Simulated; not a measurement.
# Li: valence-band photoemission, part 2 of 3

What would valence photoemission of Li look like, and what sets its shape?

DFT, PBE, plane-wave PAW, default files, scalar-relativistic (the session's first sound run).

So far. Step 2 (The base run): At the Fermi level the DOS is 0.49 states/eV a cell.

**4. With RPBE**

This step: DFT, RPBE, plane-wave PAW, default files, scalar-relativistic.

The run is repeated with RPBE on the same cell, to see how much the levels hang on the functional.

File input.yaml:

```yaml
crystal:
  lattice:
    - [-1.75465, 1.75465, 1.75465]
    - [1.75465, -1.75465, 1.75465]
    - [1.75465, 1.75465, -1.75465]
  atoms:
    - { symbol: Li, position: [0.0, 0.0, 0.0] }
kpoints:
  mp_grid: { grid: [16, 16, 16] }
  band_path:
    path:
      - [[0.0, 0.0, 0.0], [0.5, -0.5, 0.5], [0.0, 0.0, 0.5], [0.0, 0.0, 0.0], [0.25, 0.25, 0.25], [0.5, -0.5, 0.5]]
      - [[0.25, 0.25, 0.25], [0.0, 0.0, 0.5]]
    npoints: 15
scf:
  occupations: { method: fermi_dirac, width: 0.05 }
  n_extra_bands: 8
hamiltonian:
  xc: rpbe
  pseudopotentials: { kind: paw }
output:
  forces: true
  stress: true
  dos:
    projected: true
    de: 0.05
    e_range: [-28, 12]
    nscf_kmesh: { grid: [28, 28, 28] }
  fatbands: true
```

The run is started by

```
> dft run input.yaml --threads 2 --pin off --max-ram 4096MiB --backend cpu --events-out ev --progress --plain --runs-dir out
```

Numbers of over 12 decimals in the logs are rounded to 6 here.

What it wrote:

```text
[...]
Crystal: 1 atoms, lattice volume = 21.609 Å³
Basis set: ecut = 420 eV, 429 PW (Γ), exchange–correlation on 48×48×48 points (8 copies of the dense FFT grid, shifted against one another)
Bands: 10, of which v1, the nominal top of the filled ones, is band 2 counted from 1 (1 counted from 0)
Symmetry: 48 space group operations
[...]
k-points: 145 of 4096
[...]
SCF iter   1: F=—  HF=-205.441481 eV  |F-HF|=—  |Δ(HF+E_count)|=         —  Δρ=1.15e-3  dr2=8.55e-5  ethr=1.77e-3  ⟨swp⟩=4.5  Hψ=8866  notcnv=0  defer=158
[...]
SCF iter   6: F=-205.441158 eV  HF=-205.441158 eV  |F-HF|=5.68e-14  |Δ(HF+E_count)|=  4.58e-12  Δρ=2.88e-8  dr2=8.11e-14  ethr=1.00e-12  ⟨swp⟩=4.0  Hψ=5748  notcnv=0
SCF 1 converged in 6 iterations: F = -205.441158 eV  dr2 = 8.11e-14
[...]
SCF converged after 6 iterations
Free energy (F): -205.441158 eV
[...]
Internal energy: -205.436891 eV  (E = F + TS)
E sigma→0 (E₀):  -205.439024 eV
Entropy (-TS):   -0.004267 eV (-4.267 meV/atom)
Fermi energy:    0.880409 eV
[...]
--- Stress (GPa, compression-positive) ---
       -0.318570      -0.000000       0.000000
       -0.000000      -0.318570       0.000000
        0.000000       0.000000      -0.318570
  P = ⅓ Tr σ = -0.3186 GPa (-3.186 kbar)
--- Band table (eV; the first three rows and the last of 145) ---
[...]
```

It took 3.8 s on 2 threads of Arm Neoverse V1, shared host; peak memory 0.31 GiB.

Numbers from this step:

```yaml
free_energy: -205.4412 eV
energy_at_zero_smearing: -205.4390 eV
smearing_term_ts: 0.004267 eV
fermi_energy: 0.8804 eV
pressure: -0.3186 GPa
share_of_occupied_states_in_no_projected_shell: 0.0869 of the occupied states in the window
dos_at_the_fermi_level: 0.4816 states/eV/cell
```

The electronic bands at the labelled points (eV, zero at the Fermi level; # counts the bands kept):

```tsv
point	#1	#2	#3
Γ	-3.52	14.09	14.09
0.47 of the way	-1.46	8.62	8.62
H	5.33	5.33	5.33
0.47 of the way	1.94	3.75	6.60
N	0.25	3.02	10.00
0.47 of the way	-2.20	7.83	11.21
Γ	-3.52	14.09	14.09
0.47 of the way	-2.00	8.91	8.91
P	3.26	3.26	3.26
0.53 of the way	2.60	2.60	5.73
H	5.33	5.33	5.33
jump to P	3.26	3.26	3.26
0.47 of the way	1.11	3.14	6.69
N	0.25	3.02	10.00
```

Of the projections kept (Li s, not projected), the largest for each band there; the rest of the weight can lie on other orbitals:

```tsv
point	#1	#2	#3
Γ	Li s 1.00	not projected 1.00	not projected 1.00
H	not projected 1.00	not projected 1.00	not projected 1.00
N	not projected 1.00	Li s 0.98	not projected 1.00
Γ	Li s 1.00	not projected 1.00	not projected 1.00
P	not projected 1.00	not projected 1.00	not projected 1.00
H	not projected 1.00	not projected 1.00	not projected 1.00
```

The electronic bands as a text plot (rows in eV, shown from -3.5 to 3.3 only):

```
    3.1 |                  ***                  *      *   ******
    2.8 |                                        *    *    *
    2.6 |         *                            *  *
    2.3 |               *                          ***
    2.0 |                                                   *
    1.7 |        *
    1.4 |                *                                   *
    1.1 |
    0.9 |                 *                   *               *
    0.6 |                  *                                   *
    0.3 |                   **               *                  *
    0.0 |       *
   -0.3 |                     *
   -0.6 |                      *
   -0.8 |      *
   -1.1 |                                   *
   -1.4 |     *                 *          *
   -1.7 |
   -2.0 |    *
   -2.3 |                        *
   -2.5 |                                 *
   -2.8 |   *                     *      *
   -3.1 |  *                       *
   -3.4 |**                         *****
         Γ           H       N        Γ         P        H|P    N
```

Maxima picked by a test of local sharpness, so broad peaks and shoulders can be missing; peaks within 0.45 eV of a curve's cut are left out. Valence peaks, by row:

```tsv
photon energy (eV)	binding energy (eV)	height (% of the maximum within 13 eV)	main shell	its share (%)
21.2	0.65	100	Li 2s	98.02
60	0.65	100	Li 2s	99.41
1487	0.65	100	Li 2s	99.98
5415	0.65	100	Li 2s	100
```

Spectra as before, but with a recipe of its own (widths, and in some runs the light), which changes peak heights and what is resolved: Gaussian 0.45 eV, Lorentzian 0.2 eV plus 0.08 times the binding energy, linear light, analyser at 0°, Fermi edge at 300 K; some photon energies differ too.

Side by side:

```tsv
quantity	this run	base run	difference
DOS at the Fermi level (states/eV/cell)	0.4816	0.4851	-0.00350
```

**5. Norm-conserving files**

This step: DFT, PBE, plane waves, norm-conserving files, scalar-relativistic.

Norm-conserving files need a higher cutoff and test the potentials from another side.

input.yaml: that of step 4 with these lines changed.

```diff
@@ -18,4 +18,4 @@
 hamiltonian:
-  xc: rpbe
-  pseudopotentials: { kind: paw }
+  xc: pbe
+  pseudopotentials: { kind: nc }
 output:
```

What it wrote:

```text
[...]
Crystal: 1 atoms, lattice volume = 21.609 Å³
Basis set: ecut = 1034.032677 eV, 1601 PW (Γ), exchange–correlation on 64×64×64 points (8 copies of the dense FFT grid, shifted against one another)
Bands: 10, of which v1, the nominal top of the filled ones, is band 2 counted from 1 (1 counted from 0)
Symmetry: 48 space group operations
[...]
k-points: 145 of 4096
[...]
SCF iter   1: F=—  HF=-196.876450 eV  |F-HF|=—  |Δ(HF+E_count)|=         —  Δρ=4.61e-3  dr2=3.85e-3  ethr=3.10e-3  ⟨swp⟩=5.6  Hψ=10636  notcnv=0  defer=27
[...]
SCF iter   5: F=-196.874905 eV  HF=-196.874905 eV  |F-HF|=3.43e-11  |Δ(HF+E_count)|=   1.55e-8  Δρ=1.91e-6  dr2=1.75e-10  ethr=1.19e-9  ⟨swp⟩=2.5  Hψ=3291  notcnv=0
SCF 1 converged in 5 iterations: F = -196.874905 eV  dr2 = 1.75e-10
[...]
SCF converged after 5 iterations
Free energy (F): -196.874905 eV
[...]
Internal energy: -196.870605 eV  (E = F + TS)
E sigma→0 (E₀):  -196.872755 eV
Entropy (-TS):   -0.004300 eV (-4.300 meV/atom)
Fermi energy:    0.737383 eV
[...]
--- Stress (GPa, compression-positive) ---
       -0.793442      -0.000000       0.000000
       -0.000000      -0.793442       0.000000
        0.000000      -0.000000      -0.793442
  P = ⅓ Tr σ = -0.7934 GPa (-7.934 kbar)
--- Band table (eV; the first three rows and the last of 145) ---
[...]
```

The job ended after 9.6 s (2 threads; peak memory 0.46 GiB).

Numbers from this step:

* free energy: -196.8749 eV
* energy at zero smearing: -196.8728 eV
* smearing term TS: 0.004300 eV
* Fermi energy: 0.7374 eV
* pressure: -0.7934 GPa
* share of occupied states in no projected shell: 0.0876 of the occupied states in the window
* DOS at the Fermi level: 0.4852 states/eV/cell

Electronic bands along the path, in eV, zero at the Fermi level; # counts the bands kept:

```tsv
point	#1	#2	#3
Γ	-3.50	13.94	13.94
0.47 of the way	-1.46	8.56	8.56
H	5.28	5.28	5.28
0.47 of the way	1.93	3.74	6.55
N	0.25	3.02	9.90
0.47 of the way	-2.19	7.80	11.10
Γ	-3.50	13.94	13.94
0.47 of the way	-1.99	8.88	8.88
P	3.25	3.25	3.25
0.53 of the way	2.59	2.59	5.71
H	5.28	5.28	5.28
jump to P	3.25	3.25	3.25
0.47 of the way	1.10	3.14	6.68
N	0.25	3.02	9.90
```

Of the projections kept (Li s, not projected), the largest for each band there; the rest of the weight can lie on other orbitals:

```tsv
point	#1	#2	#3
Γ	Li s 1.00	not projected 1.00	not projected 1.00
H	not projected 1.00	not projected 1.00	not projected 1.00
N	not projected 1.00	Li s 0.98	not projected 1.00
Γ	Li s 1.00	not projected 1.00	not projected 1.00
P	not projected 1.00	not projected 1.00	not projected 1.00
H	not projected 1.00	not projected 1.00	not projected 1.00
```

The electronic bands as a text plot (rows in eV, shown from -3.5 to 3.3 only):

```
    3.1 |                  ***                  *      *   ******
    2.8 |                                        *    *    *
    2.5 |         *                            *  *
    2.3 |               *                          ***
    2.0 |                                                   *
    1.7 |        *
    1.4 |                *                                   *
    1.1 |
    0.9 |                 *                   *               *
    0.6 |                  *                                   *
    0.3 |                   **               *                  *
    0.0 |       *
   -0.3 |                     *
   -0.5 |                      *
   -0.8 |      *
   -1.1 |                                   *
   -1.4 |     *                 *          *
   -1.7 |
   -2.0 |    *
   -2.2 |                        *
   -2.5 |                                 *
   -2.8 |   *                     *      *
   -3.1 |  *                       *
   -3.4 |**                         *****
         Γ           H       N        Γ         P        H|P    N
```

The DOS has structure finer than the step of the table below, so its rows give means over 0.5 eV, whole bins alone (the curve runs from -4.97 to 11.9 eV). Peaks (eV: height): total 0.33: 0.606, 3.12: 0.880, 5.83: 0.707, 11.32: 1.19; Li 2s -0.38: 0.348, 3.12: 0.490, 5.83: 0.224, 8.12: 0.0806; Li 2p* 0.42: 0.318, 11.32: 1.16.

* holds the states left over by the projection beside any projected weight of its own. The DOS by E, zero at the Fermi level; means over each step; values in states/eV/cell:

```tsv
E (eV)	total	Li 2s	Li 2p*
-4.0	0	0	0
-3.5	0.0366	0.0366	4.8e-5
-3.0	0.154	0.153	7.1e-4
-2.5	0.221	0.218	0.00252
-2.0	0.272	0.265	0.00631
-1.5	0.317	0.303	0.0139
-1.0	0.360	0.331	0.0295
-0.5	0.409	0.346	0.0639
0.0	0.497	0.332	0.165
0.5	0.560	0.249	0.311
1.0	0.441	0.149	0.293
1.5	0.323	0.0763	0.246
2.0	0.200	0.0345	0.166
2.5	0.125	0.0169	0.108
3.0	0.450	0.186	0.264
3.5	0.662	0.246	0.416
4.0	0.519	0.113	0.406
4.5	0.452	0.0578	0.394
5.0	0.408	0.0332	0.375
5.5	0.503	0.0752	0.428
6.0	0.685	0.181	0.504
6.5	0.638	0.101	0.536
7.0	0.584	0.0545	0.529
7.5	0.537	0.0302	0.507
8.0	0.575	0.0610	0.514
8.5	0.635	0.0646	0.571
9.0	0.660	0.0405	0.620
9.5	0.687	0.0246	0.663
10.0	0.668	0.0156	0.652
10.5	0.644	0.0142	0.630
11.0	0.805	0.0208	0.784
11.5	1.02	0.0261	0.994
```

This run's widths, added to any smearing of the DOS itself: Gaussian 0.2 eV, Lorentzian 0.1 eV plus 0.08 an eV of depth. Intensity against binding energy, zero at the Fermi level; values in % of the maximum within 13 eV:

```tsv
binding energy (eV)	21.2 eV	40.8 eV	150 eV	1486.7 eV = 8047.8 eV
-1.43	1.25	1.26	1.26	1.27
-1.12	1.67	1.68	1.68	1.68
-0.82	2.39	2.39	2.40	2.40
-0.42	4.95	4.95	4.95	4.95
-0.12	22.3	22.1	22.0	21.9
-0.03	47.4	46.9	46.6	46.5
0.17	93.1	92.5	92.1	91.9
0.47	99.9	100.0	100.0	100.0
0.78	97.3	97.9	98.1	98.3
1.18	91.1	92.0	92.4	92.6
1.48	85.3	86.2	86.7	86.9
1.77	78.6	79.5	80.0	80.2
2.08	71.0	71.9	72.4	72.6
2.38	62.5	63.4	63.8	64.0
2.77	49.1	49.8	50.2	50.3
3.08	36.5	37.0	37.3	37.4
3.38	20.6	20.9	21.1	21.2
3.67	7.88	7.99	8.05	8.08
3.98	3.79	3.84	3.87	3.88
4.38	2.09	2.12	2.14	2.14
4.67	1.52	1.54	1.55	1.55
4.97	1.16	1.18	1.19	1.19
```

Maxima picked by a test of local sharpness, so broad peaks and shoulders can be missing; peaks within 0.45 eV of a curve's cut are left out. Valence peaks, by row:

```tsv
photon energy (eV)	binding energy (eV)	height (% of the maximum within 13 eV)	main shell	its share (%)
21.2	0.4	100	Li 2s	97.22
40.8	0.45	100	Li 2s	98.84
150	0.45	100	Li 2s	99.62
1487	0.5	100	Li 2s	99.97
8048	0.5	100	Li 2s	100
```

Spectra as before, but with a recipe of its own (widths, and in some runs the light), which changes peak heights and what is resolved: Gaussian 0.2 eV, Lorentzian 0.1 eV plus 0.08 times the binding energy, linear light, analyser at 30°, Fermi edge at 77 K; some photon energies differ too.

The two runs compared:

```tsv
quantity	this run	base run	difference
DOS at the Fermi level (states/eV/cell)	0.4852	0.4851	1.0e-4
```

**6. Other settings**

This step: DFT, PBE, plane-wave PAW, default files, scalar-relativistic; changed: scf.mixing.algorithm = "anderson", scf.mixing.beta = 0.7, scf.n_extra_bands = 16, scf.eigensolver.kind = "davidson", basis.precision = "f64".

Some settings are changed to see whether the read-outs move.

File input.yaml:

```yaml
crystal:
  lattice:
    - [-1.75465, 1.75465, 1.75465]
    - [1.75465, -1.75465, 1.75465]
    - [1.75465, 1.75465, -1.75465]
  atoms:
    - { symbol: Li, position: [0.0, 0.0, 0.0] }
kpoints:
  mp_grid: { grid: [16, 16, 16] }
scf:
  occupations: { method: fermi_dirac, width: 0.05 }
  n_extra_bands: 16
  mixing: { algorithm: anderson, beta: 0.7 }
  eigensolver: { kind: davidson }
hamiltonian:
  xc: pbe
  pseudopotentials: { kind: paw }
output:
  forces: true
  stress: true
  dos:
    projected: true
    de: 0.05
    e_range: [-28, 12]
    nscf_kmesh: { grid: [28, 28, 28] }
basis:
  precision: f64
```

What it wrote:

```text
[...]
Crystal: 1 atoms, lattice volume = 21.609 Å³
Basis set: ecut = 420 eV, 429 PW (Γ), exchange–correlation on 48×48×48 points (8 copies of the dense FFT grid, shifted against one another)
Bands: 18, of which v1, the nominal top of the filled ones, is band 2 counted from 1 (1 counted from 0)
Symmetry: 48 space group operations
[...]
k-points: 145 of 4096
[...]
SCF iter   1: F=—  HF=-204.685342 eV  |F-HF|=—  |Δ(HF+E_count)|=         —  Δρ=1.72e-4  dr2=5.01e-6  ethr=1.77e-3  ⟨swp⟩=5.1  Hψ=10618  notcnv=0
[...]
SCF iter   3: F=-204.685351 eV  HF=-204.685351 eV  |F-HF|=8.15e-10  |Δ(HF+E_count)|=   8.35e-7  Δρ=3.23e-6  dr2=9.17e-10  ethr=1.51e-8  ⟨swp⟩=2.6  Hψ=2931  notcnv=0
SCF 1 converged in 3 iterations: F = -204.685351 eV  dr2 = 9.17e-10
  Residual-converged pass: ⟨swp⟩=3.0  Hψ=2958  notcnv=0  max |occ|·‖R‖ = 6.7e-6 eV (tolerance 6.7e-6 eV)  dr2=9.39e-10  dr2_onsite=4.07e-9  max |Δocc| = 3.8e-11
[...]
SCF converged after 3 iterations
Stability not checked: this state was not tested for a lower state beside it, because the mixer in use, unlike msr1, does not test its closes by its own steps (another_mixer; see scf.mixing.algorithm and scf.lower_state_search)
Free energy (F): -204.685351 eV
[...]
Internal energy: -204.681052 eV  (E = F + TS)
E sigma→0 (E₀):  -204.683202 eV
Entropy (-TS):   -0.004299 eV (-4.299 meV/atom)
Fermi energy:    0.813792 eV
[...]
--- Stress (GPa, compression-positive) ---
       -0.801720      -0.000000       0.000000
       -0.000000      -0.801720       0.000000
        0.000000      -0.000000      -0.801720
  P = ⅓ Tr σ = -0.8017 GPa (-8.017 kbar)
--- Band table (eV; the first three rows and the last of 145) ---
  k-point 0: bands = [-45.8007, -2.6642, 14.7742, 14.7742, 14.7742, 19.4125, ... 12 higher]
  k-point 1: bands = [-45.8002, -2.5918, 14.2973, 14.4186, 14.6528, 18.3081, ... 12 higher]
  k-point 2: bands = [-45.7985, -2.3746, 12.9069, 13.6565, 14.3081, 17.3094, ... 12 higher]
  k-point 144: bands = [-45.7754, 6.1205, 6.1205, 6.1205, 8.3209, 8.3209, ... 12 higher]
```

Run time: 4.5 s. Hardware: 2 threads; peak memory 0.33 GiB; 8.5 s of CPU time.

Numbers from this step:

| Item | Value |
| --- | --- |
| free energy | -204.6854 eV |
| energy at zero smearing | -204.6832 eV |
| smearing term TS | 0.004299 eV |
| Fermi energy | 0.8138 eV |
| pressure | -0.8017 GPa |
| DOS at the Fermi level | 0.4851 states/eV/cell |

(Continued in part 3 of 3.)

[Logs are printed without paths, hosts, clocks, repeated set-up lines and the standing remarks that a program may print on its own settings, such as how far it seeks lower states.]

[Hosts, paths, dates, database ids (printed as entryN), source tags and the programs' standing remarks are cut or masked in the printed files.]

[Maps of the electrostatic potential energy from the program leave out the sawtooth potential of an applied field or a dipole correction, so their vacuum need not be flat; work functions include it.]

[Peak lists hold at most the 14 tallest peaks of each spectrum; further lines can be left out.]
